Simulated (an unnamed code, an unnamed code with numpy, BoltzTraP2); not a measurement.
## Ca2TeS (invented, CuAu-ordered zincblende type): electron mobility, acoustic against temperature, fitted and tested on a withheld row

System: Ca2TeS (invented, CuAu-ordered zincblende type), 1 S, 1 Te and 2 Ca in the cell, space group P-4m2. Cell as run: a = 4.769, b = 4.769, c = 6.560 Å, angles 90.0, 90.0, 90.0°, 4 atoms. From the study “What limits the mobility in Ca2TeS (invented, CuAu-ordered zincblende type)”.

Method: DFT PBE, scalar-relativistic, plane waves, PAW (unnamed code). Settings shared by all rows: cutoff 420 eV. The relaxation-time mobilities include in-scattering, computed again from the inputs after a first pass without it. The continuum model cannot tell whether a carrier traps itself on a few atoms, as holes do in many halides and oxides. Two models stand side by side: the polaron model dresses the carrier and counts polar modes alone, while the relaxation-time model keeps the bare mass and adds acoustic and impurity scattering, so their mobilities need not agree. Hellwarth's formula also reads low where kT is well under the phonon energy, by about 3kT/2ħω. These are closed-form models on parabolic, isotropic bands, good for trends.

Models at n = N_ionised = 1e16 cm^-3; no intervalley or optical deformation scattering.

The table, with one value held back:

| temperature (K) | electron mobility, acoustic (cm²/Vs) |
| --- | --- |
| 100 | 10700 |
| 150 | 5820 |
| 200 | 3780 |
| 300 | 2060 |
| 400 | ? |
| 500 | 957 |
| 700 | 578 |

What electron mobility, acoustic should the row at temperature = 400 K hold? Fit a suitable law to the other rows.

**Law.** Phonon-limited mobilities often follow a power of the temperature over a limited range, a straight line of ln μ against ln T. Only rows from 200 K up are used. In symbols, ln μ = c0 + c1 ln T, with electron mobility, acoustic in cm²/Vs.

**Fit.** Least squares on 4 rows: the means are 5.94195 for ln T and 7.27285 for ln μ; the sums about the means are Sxx = 0.916402 and Sxy = -1.37391. So c1 = Sxy/Sxx = -1.4992 and c0 = 7.27285 − c1 × 5.94195 = 16.181.

| temperature (K) | ln T | ln μ | computed | fit | computed − fit |
| --- | --- | --- | --- | --- | --- |
| 200 | 5.2983 | 8.2375 | 3780 | 3781.2 | -1.2 |
| 300 | 5.7038 | 7.6305 | 2060 | 2058.8 | 1.2 |
| 500 | 6.2146 | 6.8638 | 957 | 957.3 | -0.3 |
| 700 | 6.5511 | 6.3596 | 578 | 578.0 | 0.0 |

The exponent is c1 = -1.5, so μ goes as T^-1.5 over this range. This recovers the T^(−3/2) law that the deformation-potential formula has built in.

**Prediction.** At temperature = 400 K, ln T = 5.9915, the fit gives ln μ = 7.1985, so the law predicts 1337.5 cm²/Vs. The computed value is 1340 cm²/Vs, 2.5 above the prediction (0.2 % of it). The row lies between fitted rows, so this is an interpolation.

Measured cost of this study's runs, whether or not they are used above (PBE, Ca2TeS, 4 atoms), all on 2 threads of Arm Neoverse V1, shared host:

| program | run | k-mesh | cutoff | dense mesh | runs | wall time |
| --- | --- | --- | --- | --- | --- | --- |
| unnamed code | SCF | 4×4×4 | 420 eV | – | 1 | 3.8 s |
| unnamed code | cell relaxation | 4×4×4 | 420 eV | – | 1 | 20 s |
| unnamed code | cell relaxation | 6×6×4 | 420 eV | – | 2 | 18 to 38 s each |
| unnamed code | SCF, dense-mesh levels and bands, from a saved state | 6×6×4 | 420 eV | 12×12×10 | 1 | 41 s |
| unnamed code | SCF and states at listed k-points, from a saved state | 6×6×4 | 420 eV | – | 1 | 43 s |
| BoltzTraP2 | BoltzTraP2 interpolation and integration | – | – | 12×12×10 | 1 | 4.2 s |
| unnamed code | relaxation of atoms and states at listed k-points | 6×6×4 | 420 eV | – | 6 | 19 to 39 s each |
| unnamed code | DFPT phonons | 6×6×4 | 420 eV | – | 1 | 2.8 min |

[Hosts, paths, dates, database ids (printed as entryN), source tags and the programs' standing remarks are cut or masked in the printed files.]
